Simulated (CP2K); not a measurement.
Two runs for the P L₂,₃ edge of trimethylphosphine oxide. Run A: CP2K XAS_TDP, all-electron GAPW, PBEh(45%), aug-cc-pVDZ, TDA, ZORA, spin–orbit coupling. Run B has a fault in its input.

First lines with a strength over 0.0003. A:

| atom | energy (eV) | states | strength, one atom |
| --- | --- | --- | --- |
| P2 (bonded to 3 C and O) | 134.00 | 2 | 0.0030 |
|  | 134.04 | 1 | 0.0010 |
|  | 134.48 | 3 | 0.0025 |
|  | 134.60 | 2 | 0.0009 |
|  | 134.70 | 2 | 0.0004 |

B:

| atom | energy (eV) | states | strength, one atom |
| --- | --- | --- | --- |
| P2 (bonded to 3 C and O) | 133.85 | 7 | 0.0003 |
|  | 133.95 | 2 | 0.0022 |
|  | 133.99 | 1 | 0.0009 |
|  | 134.39 | 2 | 0.0009 |
|  | 134.41 | 1 | 0.0007 |

Q: What went wrong in run B?

The box is far too small for the diffuse states (box margin (Å) to 2). The lowest line over the strength cut lies at 133.85 eV, against 134.00 eV (PBEh(45%), aug-cc-pVDZ). Another fault could leave a like mark.

Run times and hardware (CP2K, PBEh(45%), all-electron, C3H9OP, 14 atoms, basis aug-cc-pVDZ), all on 2 threads of Arm Neoverse V1, shared host:

| run | wall time |
| --- | --- |
| core-level spectrum | 88 s |
| core-level spectrum (altered settings) | 60 s |

[Hosts, paths, dates, database ids (printed as entryN), source tags and the programs' standing remarks are cut or masked in the printed files.]
